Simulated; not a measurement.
**Is YCuAg in the AlB2 type a stable metal?**

Question: is the lattice of YCuAg in the AlB2 type stable, and if so, what are its coupling constant and resistivity?

Method: DFT LDA, scalar-relativistic, plane waves, PAW.

The structure was built from a prototype and need not be the compound's stable phase.

## (1) The starting structure

Symmetry: P-6m2, No. 187, hexagonal system. Conventional cell: a = 4.084 Å, b = 4.084 Å, c = 4.288 Å, α = 90.00°, β = 90.00°, γ = 120.00°. Y has 6 Ag at 3.19 Å and 6 Cu at 3.19 Å nearest. Nearest to Cu lie 3 Ag at 2.36 Å and 6 Y at 3.19 Å. Nearest to Ag lie 3 Cu at 2.36 Å and 6 Y at 3.19 Å. Farther neighbours are not listed.

As a file:

```
Y Cu Ag
1.0
     4.08410    0.00000    0.00000
    -2.04205    3.53693    0.00000
     0.00000    0.00000    4.28830
Y Cu Ag
1 1 1
Direct
  0.00000 0.00000 0.00000
  0.33333 0.66667 0.50000
  0.66667 0.33333 0.50000
```

## (2) Relaxing cell and atoms

Lattice constant and positions set the bands and the force constants, so the cell is relaxed first.

input.yaml

```yaml
crystal:
  lattice:
    - [4.0841, 0.0, 0.0]
    - [-2.04205, 3.53693, 0.0]
    - [0.0, 0.0, 4.2883]
  atoms:
    - { symbol: "Y", position: [0.0, 0.0, 0.0] }
    - { symbol: Cu, position: [0.33333333, 0.66666667, 0.5] }
    - { symbol: Ag, position: [0.66666667, 0.33333333, 0.5] }
kpoints:
  mp_grid: { grid: [9, 9, 8] }
hamiltonian:
  xc: lda
scf:
  occupations: { method: gaussian, width: 0.1 }
output:
  forces: true
  stress: true
  eigenvalues: true
relax:
  adjacent_minimum: "off"
  f_tol: 0.005
  max_steps: 80
  cell: { stress_tol: 0.05 }
```

On the command line:

```sh
dft run input.yaml --threads 4 --pin off --max-ram 10240MiB --backend cpu --events-out ev --progress --plain --runs-dir out
```

Numbers of over 12 decimals in the logs are rounded to 6 here.

Output:

```text
Engine: dft, x86_64-unknown-linux-gnu
Pseudopotentials: kind: paw
Pseudopotential: Y, paw, valence charge 11, recommended cutoff 420 eV (normal), Y.paw
Pseudopotential: Cu, paw, valence charge 19, recommended cutoff 420 eV (normal), Cu.paw
Pseudopotential: Ag, paw, valence charge 19, recommended cutoff 420 eV (normal), Ag.paw
Functional definition: SPW92
  exchange = slater_x
  correlation = pw_c
Crystal: 3 atoms, lattice volume = 61.945 Å³
Basis set: ecut = 420 eV, 1203 PW (Γ)
Bands: 30, of which v1, the nominal top of the filled ones, is band 25 counted from 1 (24 counted from 0)
Symmetry: 12 space group operations
Space group: P-6m2 (ITA 187), of the structure as read, at distance tolerance 4.0e-5 Å
k-points: 60 of 648 (time reversal used)
Non-local potential: Y, projectors of the file, l = 0: 3, l = 1: 2, l = 2: 2, l = 3: 1
Non-local potential: Cu, projectors of the file, l = 0: 3, l = 1: 2, l = 2: 3, l = 3: 1
Non-local potential: Ag, projectors of the file, l = 0: 3, l = 1: 2, l = 2: 2, l = 3: 1
PAW form: soft (Blöchl's): semilocal exchange-correlation on the pseudo side does not see the compensation charge
PAW frozen core: Y, regenerated for the run's functional, and the local potential with it (the file was generated under x = pbe(κ = 0.804, μ = 0.219515), c = pbe(β = 0.066725))
PAW frozen core: Cu, regenerated for the run's functional, and the local potential with it (the file was generated under x = pbe(κ = 0.804, μ = 0.219515), c = pbe(β = 0.066725))
PAW frozen core: Ag, regenerated for the run's functional, and the local potential with it (the file was generated under x = pbe(κ = 0.804, μ = 0.219515), c = pbe(β = 0.066725))
PAW one-centre angular grid: Y, 590 points (default); XC on 64 Gauss nodes
PAW one-centre angular grid: Cu, 590 points (default); XC on 64 Gauss nodes
PAW one-centre angular grid: Ag, 590 points (default); XC on 64 Gauss nodes
Initial density: superposition of atomic densities (neutral atoms: chi_scale 0, normalization atom), corrected by the library's trained network
Initial wavefunctions: pseudopotential atomic-orbital guess
Functional: x = slater, c = lda
SCF iter   1: F=—  HF=-17759.576475 eV  |F-HF|=—  |Δ(HF+E_count)|=         —  Δρ=1.38e-2  dr2=6.76e-2  ethr=1.77e-3  ⟨swp⟩=5.7  Hψ=6342  notcnv=0
preconditioner: auto → Kerker (q_TF=auto, 2.624 Å⁻¹)  [metal: Δε(μ)=0.010 eV  Ē_g=10.059 eV  σ=0.100 eV  W_gap=0.06  n_scr=20 (ndim 8)  ℏωp=26.3 eV  f_vac=0.000  D(μ)=2.98/eV (n_scr^D=22)]
SCF iter   2: F=—  HF=-17759.564120 eV  |F-HF|=—  |Δ(HF+E_count)|=   1.24e-2  Δρ=3.24e-3  dr2=4.03e-3  ethr=1.38e-4  ⟨swp⟩=2.1  Hψ=3191  notcnv=0  defer=12
SCF iter   3: F=—  HF=-17759.563102 eV  |F-HF|=—  |Δ(HF+E_count)|=   1.02e-3  Δρ=2.07e-3  dr2=1.14e-3  ethr=8.23e-6  ⟨swp⟩=2.0  Hψ=2514  notcnv=0  defer=12
SCF iter   4: F=—  HF=-17759.562873 eV  |F-HF|=—  |Δ(HF+E_count)|=   2.29e-4  Δρ=3.58e-4  dr2=6.57e-5  ethr=2.33e-6  ⟨swp⟩=2.5  Hψ=2839  notcnv=0  defer=13
SCF iter   5: F=—  HF=-17759.562868 eV  |F-HF|=—  |Δ(HF+E_count)|=   4.89e-6  Δρ=1.32e-4  dr2=1.17e-5  ethr=1.34e-7  ⟨swp⟩=2.1  Hψ=2534  notcnv=0  defer=13
SCF iter   6: F=—  HF=-17759.562867 eV  |F-HF|=—  |Δ(HF+E_count)|=   1.21e-6  Δρ=2.68e-5  dr2=5.26e-7  ethr=2.39e-8  ⟨swp⟩=2.6  Hψ=3030  notcnv=0  defer=13
SCF iter   7: F=—  HF=-17759.562868 eV  |F-HF|=—  |Δ(HF+E_count)|=   2.97e-7  Δρ=1.66e-5  dr2=1.82e-7  ethr=2.04e-10  ⟨swp⟩=7.2  Hψ=6860  notcnv=0
SCF iter   8: F=-17759.562868 eV  HF=-17759.562868 eV  |F-HF|=1.30e-8  |Δ(HF+E_count)|=   3.00e-8  Δρ=3.23e-6  dr2=9.58e-9  ethr=2.04e-10  ⟨swp⟩=4.9  Hψ=6600  notcnv=0
SCF 1 converged in 8 iterations: F = -17759.562868 eV  dr2 = 9.58e-9
  greatest PAW one-centre occupation: 1.003 electrons in one spin orbital (limit 2), on the Ag atom at site 2 (counted from 0), in its partial waves of l = 0
relax step   1: F+E_penalty+E_count = -17759.56286752 eV  Δ(F+E_penalty+E_count) = +0.000e0 eV  max|allowed force component| = 6.553e-17 eV/Å  Δτ_max = 0.0000 Å  P = -0.759 GPa  Ω = 61.945 Å³  (8 SCF iters, dr2 threshold 1.00e-7 eV, accepted)
Crystal: 3 atoms, lattice volume = 60.289 Å³
Basis set: ecut = 420 eV, 1177 PW (Γ)
Initial density: handed on by an earlier stage of this run
Initial wavefunctions: those handed on with the density
iter 1 solved again at ethr=1.22e-4 eV; its pass at ethr=3.10e-3 eV (dr2=5.99e-2 eV) is discarded
SCF iter   1: F=—  HF=-17759.795653 eV  |F-HF|=—  |Δ(HF+E_count)|=         —  Δρ=1.02e-2  dr2=6.01e-2  ethr=1.22e-4  ⟨swp⟩=1.6  Hψ=9573  notcnv=0
preconditioner: auto → Kerker (q_TF=auto, 2.636 Å⁻¹)  [metal: Δε(μ)=0.047 eV  Ē_g=10.147 eV  σ=0.100 eV  W_gap=0.25  n_scr=20 (ndim 8)  ℏωp=26.6 eV  f_vac=0.000  D(μ)=2.41/eV (n_scr^D=20)]
SCF iter   2: F=—  HF=-17759.786816 eV  |F-HF|=—  |Δ(HF+E_count)|=   8.84e-3  Δρ=2.93e-3  dr2=8.72e-3  ethr=1.22e-4  ⟨swp⟩=2.0  Hψ=2132  notcnv=0
SCF iter   3: F=—  HF=-17759.784505 eV  |F-HF|=—  |Δ(HF+E_count)|=   2.31e-3  Δρ=2.14e-3  dr2=3.85e-3  ethr=1.78e-5  ⟨swp⟩=2.0  Hψ=2195  notcnv=0
SCF iter   4: F=—  HF=-17759.783714 eV  |F-HF|=—  |Δ(HF+E_count)|=   7.91e-4  Δρ=5.33e-4  dr2=2.56e-4  ethr=7.87e-6  ⟨swp⟩=2.1  Hψ=2144  notcnv=0
SCF iter   5: F=—  HF=-17759.783659 eV  |F-HF|=—  |Δ(HF+E_count)|=   5.51e-5  Δρ=1.92e-4  dr2=2.55e-5  ethr=5.23e-7  ⟨swp⟩=2.0  Hψ=2452  notcnv=0
SCF iter   6: F=—  HF=-17759.783649 eV  |F-HF|=—  |Δ(HF+E_count)|=   1.07e-5  Δρ=5.24e-5  dr2=2.10e-6  ethr=5.20e-8  ⟨swp⟩=2.0  Hψ=2873  notcnv=0
SCF iter   7: F=-17759.783649 eV  HF=-17759.783649 eV  |F-HF|=1.58e-7  |Δ(HF+E_count)|=   3.55e-7  Δρ=1.92e-5  dr2=2.56e-7  ethr=6.12e-10  ⟨swp⟩=7.0  Hψ=9339  notcnv=0
SCF 2 converged in 7 iterations: F = -17759.783649 eV  dr2 = 2.56e-7
relax step   2: F+E_penalty+E_count = -17759.78364882 eV  Δ(F+E_penalty+E_count) = -2.208e-1 eV  max|allowed force component| = 1.334e-16 eV/Å  Δτ_max = 0.0000 Å  P = -0.171 GPa  Ω = 60.289 Å³  energy of the carried Pulay correction = +2.244e-4 eV  (7 SCF iters, dr2 threshold 3.00e-7 eV, accepted)
Crystal: 3 atoms, lattice volume = 59.551 Å³
Basis set: ecut = 420 eV, 1171 PW (Γ)
iter 1 solved again at ethr=4.34e-5 eV; its pass at ethr=3.10e-3 eV (dr2=2.13e-2 eV) is discarded
SCF iter   1: F=—  HF=-17759.980123 eV  |F-HF|=—  |Δ(HF+E_count)|=         —  Δρ=6.03e-3  dr2=2.14e-2  ethr=4.34e-5  ⟨swp⟩=2.1  Hψ=11235  notcnv=0
preconditioner: auto → Kerker (q_TF=auto, 2.641 Å⁻¹)  [metal: Δε(μ)=0.052 eV  Ē_g=10.218 eV  σ=0.100 eV  W_gap=0.28  n_scr=20 (ndim 8)  ℏωp=26.8 eV  f_vac=0.000  D(μ)=1.60/eV (n_scr^D=8)]
[...]
[... from here on, the SCF cycles and remarks between the steps are left out ...]
relax step   4: F+E_penalty+E_count = -17760.07541453 eV  Δ(F+E_penalty+E_count) = -1.004e-1 eV  max|allowed force component| = 7.787e-17 eV/Å  Δτ_max = 0.0000 Å  P = +1.343 GPa  Ω = 57.118 Å³  energy of the carried Pulay correction = +6.739e-4 eV  (7 SCF iters, dr2 threshold 3.00e-7 eV, accepted)
relax step   5: F+E_penalty+E_count = -17760.15056260 eV  Δ(F+E_penalty+E_count) = -7.515e-2 eV  max|allowed force component| = 3.392e-17 eV/Å  Δτ_max = 0.0000 Å  P = -0.900 GPa  Ω = 57.081 Å³  energy of the carried Pulay correction = +6.113e-4 eV  (7 SCF iters, dr2 threshold 3.00e-7 eV, accepted)
relax step   6: F+E_penalty+E_count = -17760.15196267 eV  Δ(F+E_penalty+E_count) = -1.400e-3 eV  max|allowed force component| = 3.469e-17 eV/Å  Δτ_max = 0.0000 Å  P = +0.333 GPa  Ω = 55.911 Å³  energy of the carried Pulay correction = +8.035e-4 eV  (7 SCF iters, dr2 threshold 3.00e-7 eV, accepted)
relax step   7: F+E_penalty+E_count = -17760.15421683 eV  Δ(F+E_penalty+E_count) = -2.254e-3 eV  max|allowed force component| = 3.238e-17 eV/Å  Δτ_max = 0.0000 Å  P = +0.093 GPa  Ω = 56.226 Å³  energy of the carried Pulay correction = +7.542e-4 eV  (6 SCF iters, dr2 threshold 3.00e-7 eV, accepted)
relax step   8: F+E_penalty+E_count = -17760.15435014 eV  Δ(F+E_penalty+E_count) = -1.333e-4 eV  max|allowed force component| = 3.547e-17 eV/Å  Δτ_max = 0.0000 Å  P = +0.001 GPa  Ω = 56.340 Å³  energy of the carried Pulay correction = +7.364e-4 eV  (6 SCF iters, dr2 threshold 1.71e-7 eV, accepted)
relax step   9: F+E_penalty+E_count = -17760.15526552 eV  Δ(F+E_penalty+E_count) = -9.154e-4 eV  max|allowed force component| = 3.547e-17 eV/Å  Δτ_max = 0.0000 Å  P = +0.053 GPa  Ω = 56.340 Å³  stress off target by 9.50e-2 GPa  SCF on the basis re-selected at this cell (its energy is not comparable with the rows above)  (8 SCF iters)
relax step  10: F+E_penalty+E_count = -17760.15528494 eV  Δ(F+E_penalty+E_count) = -1.942e-5 eV  max|allowed force component| = 3.161e-17 eV/Å  Δτ_max = 0.0000 Å  P = -0.009 GPa  Ω = 56.354 Å³  energy of the carried Pulay correction = -3.790e-6 eV  (6 SCF iters, dr2 threshold 2.25e-8 eV, accepted)
iter 1 solved again at ethr=1.84e-8 eV; its pass at ethr=3.10e-3 eV (dr2=9.03e-6 eV) is discarded
SCF iter   1: F=—  HF=-17760.155286 eV  |F-HF|=—  |Δ(HF+E_count)|=         —  Δρ=1.09e-6  dr2=4.10e-10  ethr=1.84e-8  ⟨swp⟩=3.6  Hψ=11325  notcnv=0
eigensolver tolerance schedule: the retry pair's looser diagonalisation over-reported the residual by 22044.42 of it (diagonalisation noise at 0.15 of the residual, at the tolerance the schedule requests for it); recorded, not acted on — ethr = c·dr2/N_el stays at c = 1.0e-1
preconditioner: auto → Kerker (q_TF=auto, 2.665 Å⁻¹)  [metal: Δε(μ)=0.028 eV  Ē_g=10.419 eV  σ=0.100 eV  W_gap=0.15  n_scr=20 (ndim 8)  ℏωp=27.5 eV  f_vac=0.000  D(μ)=2.32/eV (n_scr^D=20)]
SCF iter   2: F=—  HF=-17760.155288 eV  |F-HF|=—  |Δ(HF+E_count)|=   1.28e-6  Δρ=7.67e-7  dr2=1.76e-10  ethr=1.00e-12  ⟨swp⟩=3.0  Hψ=4400  notcnv=0
SCF iter   3: F=—  HF=-17760.155288 eV  |F-HF|=—  |Δ(HF+E_count)|=    0.00e0  Δρ=2.80e-7  dr2=3.50e-11  ethr=1.00e-12  ⟨swp⟩=1.0  Hψ=1800  notcnv=0
iter 4 did not close the SCF: its close was put off for the readings that it lacked (scf_convergence_deferred on its scf_iter line)
SCF iter   4: F=-17760.155288 eV  HF=-17760.155288 eV  |F-HF|=0.00e0  |Δ(HF+E_count)|=  7.28e-12  Δρ=5.94e-8  dr2=2.56e-12  ethr=1.00e-12  ⟨swp⟩=1.0  Hψ=1800  notcnv=0
iter 5 did not close the SCF: its close was put off for the readings that it lacked (scf_convergence_deferred on its scf_iter line)
SCF iter   5: F=-17760.155288 eV  HF=-17760.155288 eV  |F-HF|=0.00e0  |Δ(HF+E_count)|=    0.00e0  Δρ=6.49e-8  dr2=2.23e-12  ethr=1.00e-12  ⟨swp⟩=1.0  Hψ=1800  notcnv=0
iter 6 did not close the SCF: its close was put off for the readings that it lacked (scf_convergence_deferred on its scf_iter line)
SCF iter   6: F=-17760.155288 eV  HF=-17760.155288 eV  |F-HF|=0.00e0  |Δ(HF+E_count)|=    0.00e0  Δρ=4.07e-8  dr2=5.90e-13  ethr=1.00e-12  ⟨swp⟩=1.0  Hψ=1800  notcnv=0
iter 7 did not close the SCF: its close was put off for the readings that it lacked (scf_convergence_deferred on its scf_iter line)
SCF iter   7: F=-17760.155288 eV  HF=-17760.155288 eV  |F-HF|=3.64e-12  |Δ(HF+E_count)|=  3.64e-12  Δρ=8.52e-9  dr2=3.29e-14  ethr=1.00e-12  ⟨swp⟩=1.0  Hψ=1800  notcnv=0
SCF iter   8: F=-17760.155288 eV  HF=-17760.155288 eV  |F-HF|=0.00e0  |Δ(HF+E_count)|=    0.00e0  Δρ=3.49e-9  dr2=5.40e-15  ethr=1.00e-12  ⟨swp⟩=2.2  Hψ=5323  notcnv=0
SCF 11 converged in 8 iterations: F = -17760.155288 eV  dr2 = 5.40e-15
relax step  11: F+E_penalty+E_count = -17760.15528755 eV  Δ(F+E_penalty+E_count) = -2.608e-6 eV  max|allowed force component| = 3.161e-17 eV/Å  Δτ_max = 0.0000 Å  P = -0.009 GPa  Ω = 56.354 Å³  stress off target by 1.05e-2 GPa  SCF on the basis re-selected at this cell (its energy is not comparable with the rows above)  (8 SCF iters)
basis re-selected at this cell: Δ(F+E_penalty+E_count) = -2.608e-6 eV, ΔP = +0.000 GPa vs the last step (what re-selecting the basis moved, of the pressure what is left beyond the Pulay correction that the steps carried, after the strain that the cell walked since its last selection, with what the two solves' SCF thresholds leave and, on support functions, any second-order correction that the steps lacked; it is no m [...]
SCF converged after 8 iterations
Free energy (F): -17760.155288 eV
Harris-Foulkes:  -17760.155288 eV  (|F-HF|=0.00e0)
Internal energy: -17760.143703 eV  (E = F + TS)
E sigma→0 (E₀):  -17760.149495 eV
Entropy (-TS):   -0.011584 eV (-3.861 meV/atom)
Fermi energy:    14.276058 eV
--- Per-component energies (eV) ---
  E_band       = -780.183560
  E_kinetic    = 1136.601425
  E_local      = -8201.832046  (includes V_loc(G=0)·N_el)
  E_nonlocal   = 530.577232
  E_hartree    = 3612.061952
  E_xc         = -446.748722
  E_vxc        = -551.644974  (∫ρ·V_xc dr)
  E_paw        = -8085.362551  (= ΣΔE_a)
  E_vpaw       = -918.009549  (= ΣTr[D̂ρ^β])
  E_aug_tail   = 0.000452  (compensation charges beyond the density's cutoff)
  E_ewald      = -6306.945498
  E_core_change = 1.504053  (= ΣΔE_core)
  E_smearing   = -0.011584  (= −TS)
  E_closure    = -0.000000  (closes the sum)
  Σ components = -17760.155288   (vs F -17760.155288, Δ=0.00e0)
--- Forces (eV/Å), atoms counted from 1 ---
  atom   1  Y     -0.00000000    -0.00000000     0.00000000
  atom   2  Cu    -0.00000000    -0.00000000     0.00000000
  atom   3  Ag     0.00000000     0.00000000     0.00000000
  max |Σ_I F_I| component: 5.78e-17 eV/Å
--- Stress (GPa, compression-positive) ---
       -0.010524      -0.000000       0.000000
       -0.000000      -0.010524       0.000000
        0.000000       0.000000      -0.004529
  P = ⅓ Tr σ = -0.0085 GPa (-0.085 kbar)
--- Band table (eV; the first three rows and the last of 60) ---
  k-point 0: bands = [... 21 lower, 11.4959, 11.4959, 14.3303, 14.3303, 14.7971, 18.3704, 18.3704, 19.1634, ... 1 higher]
  k-point 1: bands = [... 21 lower, 11.4786, 11.4786, 14.6326, 14.6326, 14.9903, 17.8287, 17.8287, 18.9910, ... 1 higher]
  k-point 2: bands = [... 21 lower, 11.4382, 11.4382, 14.8193, 15.4303, 15.4303, 17.0457, 17.0457, 18.1253, ... 1 higher]
  k-point 59: bands = [... 21 lower, 11.9594, 11.9901, 12.1561, 14.2902, 14.3435, 15.1029, 18.3237, 19.5931, ... 1 higher]
--- Relaxed structure (9 steps of the walk, 9 accepted, 2 SCFs on fresh bases) ---
  F+E_penalty+E_count = -17760.15528755 eV   max|allowed force component| = 3.161e-17 eV/Å   (the final SCF, on the basis selected at the relaxed cell)
  cell:  # Å, volume = 56.3542 Å³
    - [4.372230, 0, 0.0]
    - [-2.186115, 3.786463, 0.0]
    - [0.0, 0.0, 3.404001]
  atoms:
    - { symbol: Y, position: [0, 0, 0.0] }
    - { symbol: Cu, position: [0.333333, 0.666667, 0.5] }
    - { symbol: Ag, position: [0.666667, 0.333333, 0.5] }
```

Run time: 49 s. Hardware: 4 threads of Intel Xeon Platinum 8488C (Sapphire Rapids), shared host; peak memory 0.57 GiB; 3.1 min of CPU time.

Relaxation path:

| step | energy less that of the first step (eV) | largest force component (eV/Å) | pressure (GPa) | volume (Å³) |
| --- | --- | --- | --- | --- |
| 1 | 0.0000 | 0.0000 | -0.76 | 61.95 |
| 2 | -0.2208 | 0.0000 | -0.17 | 60.29 |
| 3 | -0.4122 | 0.0000 | -1.14 | 59.55 |
| 4 | -0.5125 | 0.0000 | 1.34 | 57.12 |
| 5 | -0.5877 | 0.0000 | -0.90 | 57.08 |
| 6 | -0.5891 | 0.0000 | 0.33 | 55.91 |
| 7 | -0.5913 | 0.0000 | 0.09 | 56.23 |
| 8 | -0.5915 | 0.0000 | 0.00 | 56.34 |
| 9* | -0.5924 | 0.0000 | 0.05 | 56.34 |
| 10 | -0.5924 | 0.0000 | -0.01 | 56.35 |
| 11* | -0.5924 | 0.0000 | -0.01 | 56.35 |

Relaxation steps marked * repeat the geometry before them on a plane-wave basis chosen anew for their cell, so energy and pressure can jump there.

The run keeps the 12 symmetry operations that it works with, so distortions that break them were not tested.

| cell as run | before | after | change |
| --- | --- | --- | --- |
| a (Å) | 4.084 | 4.372 | +7.1 % |
| b (Å) | 4.084 | 4.372 | +7.1 % |
| c (Å) | 4.288 | 3.404 | -20.6 % |
| volume (Å³/atom) | 20.65 | 18.78 | -9.0 % |

The relaxed structure:

```xyz
3
Lattice="4.3722 0.0000 0.0000 -2.1861 3.7865 0.0000 0.0000 0.0000 3.4040" Properties=species:S:1:pos:R:3 pbc="T T T"
Y     0.0000    0.0000    0.0000
Cu    0.0000    2.5243    1.7020
Ag    2.1861    1.2622    1.7020
```

Numbers from this step:

| Item | Value |
| --- | --- |
| pressure | -0.008525 GPa |
| volume per atom | 18.78 Å³/atom |
| metallic on mesh | yes |
| gap on the k-mesh | 0 eV |

The largest force is now zero by symmetry and the largest stress component 0.011 GPa.

## (3) Relaxation

The cell moved far, so the relaxation is started again from the new cell to confirm it.

input.yaml, the sections that differ from step 2:

```yaml
crystal:
  lattice:
    - [4.3722304945, 0.0, 0.0]
    - [-2.1861152473, 3.7864626795, 0.0]
    - [0.0, 0.0, 3.4040009655]
  atoms:
    - { symbol: "Y", position: [0.0, 0.0, 0.0] }
    - { symbol: Cu, position: [0.3333333333, 0.6666666667, 0.5] }
    - { symbol: Ag, position: [0.6666666667, 0.3333333333, 0.5] }
# kpoints, hamiltonian, scf, output, relax: as in step 2
```

Output:

```text
[the first part of the log is left out]
  E_paw        = -8085.362551  (= ΣΔE_a)
  E_vpaw       = -918.009561  (= ΣTr[D̂ρ^β])
  E_aug_tail   = 0.000452  (compensation charges beyond the density's cutoff)
  E_ewald      = -6306.945498
  E_core_change = 1.504053  (= ΣΔE_core)
  E_smearing   = -0.011584  (= −TS)
  E_closure    = 0.000000  (closes the sum)
  Σ components = -17760.155288   (vs F -17760.155288, Δ=0.00e0)
[...]
--- Stress (GPa, compression-positive) ---
       -0.010522       0.000000       0.000000
       -0.000000      -0.010522       0.000000
        0.000000       0.000000      -0.004526
  P = ⅓ Tr σ = -0.0085 GPa (-0.085 kbar)
--- Band table (eV; the first three rows and the last of 60) ---
[...]
--- Relaxed structure (1 steps of the walk, 1 accepted, 1 SCFs on fresh bases) ---
[...]
cell:  # Å, volume = 56.3542 Å³
    - [4.372230, 2.8867431909683804e-11, 0.0]
    - [-2.186115, 3.786463, 0.0]
    - [0.0, 0.0, 3.4040009655]
  atoms:
    - { symbol: Y, position: [0.0, 0.0, 0.0] }
    - { symbol: Cu, position: [0.333333, 0.666667, 0.5] }
    - { symbol: Ag, position: [0.666667, 0.333333, 0.5] }
```

It took 3.8 s on 4 threads; peak memory 0.55 GiB.

Little changed from the start: no atom moved by 0.005 Å and no cell edge by 0.1 %.

Numbers from this step:

```
pressure : -0.008523 GPa
```

The largest force is now zero by symmetry and the largest stress component 0.011 GPa.

(Continued in part 2 of 3.)

[Logs are printed without paths, hosts, clocks, repeated set-up lines and the standing remarks that a program may print on its own settings, such as how far it seeks lower states.]

[Hosts, paths, dates, database ids (printed as entryN), source tags and the programs' standing remarks are cut or masked in the printed files.]
